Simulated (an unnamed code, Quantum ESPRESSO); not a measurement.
# 1T-HfTe2, 2 layers, AA stacking: the dipole at a withheld member of a series

**Set-up.** Quantum ESPRESSO 7.5, PBE, GBRV ultrasoft. Cell and atoms are relaxed without a field with a D3(BJ) correction and then held. Sawtooth field with dipole correction, 17 Å of vacuum in the starting cell, Fermi-Dirac smearing of 0.002 Ry; bands along a path at each field. The series steps the field along the normal.

| field along the normal | dipole (e Å) |
| --- | --- |
| 0 V/Å | −0.000 |
| 0.05 V/Å | 0.046 |
| 0.1 V/Å | 0.093 |
| 0.2 V/Å | 0.186 |
| 0.3 V/Å | 0.279 |

One more run was made and is withheld. What is the dipole at 0.4 V/Å?

**Fit.** The rows at 0.2 V/Å and 0.3 V/Å give a slope of (0.279 − (0.186))/(0.3 − (0.2)) = 0.93, so a straight line gives 0.372 e Å. A parabola through these and the row at 0.1 V/Å gives 0.372 e Å.

What the calculation gave: 0.372 e Å. The line misses by 0.000 and the parabola by 0.000 e Å. Both misses are under 5 % of the step from the nearer row.

**Limits.** Ions are held; semilocal gaps are too small; in strong fields empty levels can belong to the vacuum; one stacking. Members without a usable value, or on the other side of zero field or charge, are not listed.

Wall times in the study that this comes from, which may hold more runs than are used here (PBE, HfTe2, 6 atoms), all on 4 MPI ranks of Arm Neoverse V2, shared host:

| program | run | k-mesh | cutoff | runs | wall time |
| --- | --- | --- | --- | --- | --- |
| Quantum ESPRESSO's pw.x | SCF | 6×6×1 | 40 Ry | 11 | 62 to 87 s each |
| Quantum ESPRESSO's pp.x | post-processing | – | – | 11 | 1.1 to 1.2 s each |
| Quantum ESPRESSO's pw.x | bands at fixed density | – | 40 Ry | 11 | 37 to 41 s each |

Each time is that of one step. Some steps read the files of earlier runs, which need not all be listed here.
